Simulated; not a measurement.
**Al(110) / 4.5 Å vacuum / Pt(110) under bias**

Do two unlike metals across vacuum rectify? Test case: Al(110) / 4.5 Å vacuum / Pt(110).

Method: plane-wave DFT, PBE, PAW files; density and current solved under bias between two reservoirs (Landauer), atoms on ideal sites.

The cell holds 35 atoms: 17 Al and 18 Pt. Cell: a = 2.862 Å, b = 4.048 Å, c = 63.524 Å, α = 90.0°, β = 90.0°, γ = 90.0°. It derives from Al and Pt. Regions: left lead, 17 atoms (17 Al); right lead, 18 atoms (18 Pt). Vacuum lies along c.

```json
{
 "conductance at 0 V": "1.6e14 S/m²",
 "current density at -0.6 V": "-8.08e13 A/m²",
 "current density at -0.3 V": "-4.39e13 A/m²",
 "current density at 0.3 V": "4.17e13 A/m²",
 "current density at 0.6 V": "7.43e13 A/m²",
 "voltage drop at 0.6 V": "0.573 V"
}
```

What this shows: The junction passes 7.4e13 A/m² at 0.6 V and has a conductance of 1.6e14 S/m² at 0 V. With 0.24 G0 per surface cell the junction lies between tunnelling and contact. 95.4 % of the bias falls between the cuts in the two leads at 0.6 V, the rest at the reservoirs. From 0.3 to 0.6 V in size, I/V changes by a factor of 0.89 on the positive branch (near linear) and 0.92 on the negative one (near linear). At ±0.6 V the current is 1.1 times larger when the upper lead has the higher Fermi level, and the half mesh gives the same sense (1.4). On every other k-point the current differs by up to 16 % (at 0.6 V), so the mesh isn't converged. Spin-orbit coupling is left out, which matters for Pt. Pt(110) is stretched by 3.2 % in plane to fit Al(110), at its own atomic volume.

What was the input of the first run?

A: The input that was run:

The input, input.yaml:

```yaml
crystal:
  lattice:
    - [2.862347037, 0.0, 0.0]
    - [0.0, 4.04797, 0.0]
    - [0.0, 0.0, 63.5238987982]
  atoms:
    - { symbol: Al, position: [0.0, 0.0, 0.1101947477] }
    - { symbol: Al, position: [0.5, 0.5, 0.1327244341] }
    - { symbol: Al, position: [0.0, 0.0, 0.1552541205] }
    - { symbol: Al, position: [0.5, 0.5, 0.1777838069] }
    - { symbol: Al, position: [0.0, 0.0, 0.2003134933] }
    - { symbol: Al, position: [0.5, 0.5, 0.2228431797] }
    - { symbol: Al, position: [0.0, 0.0, 0.2453728661] }
    - { symbol: Al, position: [0.5, 0.5, 0.2679025525] }
    - { symbol: Al, position: [0.0, 0.0, 0.2904322388] }
    - { symbol: Al, position: [0.5, 0.5, 0.3129619252] }
    - { symbol: Al, position: [0.0, 0.0, 0.3354916116] }
    - { symbol: Al, position: [0.5, 0.5, 0.358021298] }
    - { symbol: Al, position: [0.0, 0.0, 0.3805509844] }
    - { symbol: Al, position: [0.5, 0.5, 0.4030806708] }
    - { symbol: Al, position: [0.0, 0.0, 0.4256103572] }
    - { symbol: Al, position: [0.5, 0.5, 0.4481400436] }
    - { symbol: Al, position: [0.0, 0.0, 0.47066973] }
    - { symbol: Pt, position: [0.0, 0.0, 0.5415092107] }
    - { symbol: Pt, position: [0.5, 0.5, 0.5619972131] }
    - { symbol: Pt, position: [0.0, 0.0, 0.5824852156] }
    - { symbol: Pt, position: [0.5, 0.5, 0.602973218] }
    - { symbol: Pt, position: [0.0, 0.0, 0.6234612205] }
    - { symbol: Pt, position: [0.5, 0.5, 0.6439492229] }
    - { symbol: Pt, position: [0.0, 0.0, 0.6644372254] }
    - { symbol: Pt, position: [0.5, 0.5, 0.6849252278] }
    - { symbol: Pt, position: [0.0, 0.0, 0.7054132303] }
    - { symbol: Pt, position: [0.5, 0.5, 0.7259012327] }
    - { symbol: Pt, position: [0.0, 0.0, 0.7463892352] }
    - { symbol: Pt, position: [0.5, 0.5, 0.7668772376] }
    - { symbol: Pt, position: [0.0, 0.0, 0.7873652401] }
    - { symbol: Pt, position: [0.5, 0.5, 0.8078532425] }
    - { symbol: Pt, position: [0.0, 0.0, 0.828341245] }
    - { symbol: Pt, position: [0.5, 0.5, 0.8488292474] }
    - { symbol: Pt, position: [0.0, 0.0, 0.8693172499] }
    - { symbol: Pt, position: [0.5, 0.5, 0.8898052523] }
kpoints:
  mp_grid: { grid: [7, 5, 1] }
hamiltonian:
  xc: pbe
scf:
  occupations: { method: fermi_dirac, width: 0.1 }
  max_iter: 80
output:
  current_voltage:
    leads: [[7, 9], [25, 27]]
    bias: [0.3, -0.3, 0.6, -0.6]
    kmesh: [14, 10]
    de: 0.036
    electrode_ends: [16, 17]
  write_potential: true
  write_density: true
  volumetric_format: npy
  elf: true
```

Run with:

```sh
$ dft run input.yaml --threads 4 --pin off --max-ram 15360MiB --backend cpu --events-out ev --progress --plain --runs-dir out
```

Cost of the run (SCF and current under bias, PBE, Al17Pt18, 35 atoms, k-mesh 7×5×1, cutoff 420 eV): 20 min of wall time on 4 threads of Intel Xeon Platinum 8375C at 2.90GHz (Ice Lake), shared host.

[Logs are printed without paths, hosts, clocks, repeated set-up lines and the standing remarks that a program may print on its own settings, such as how far it seeks lower states.]

[Hosts, paths, dates, database ids (printed as entryN), source tags and the programs' standing remarks are cut or masked in the printed files.]
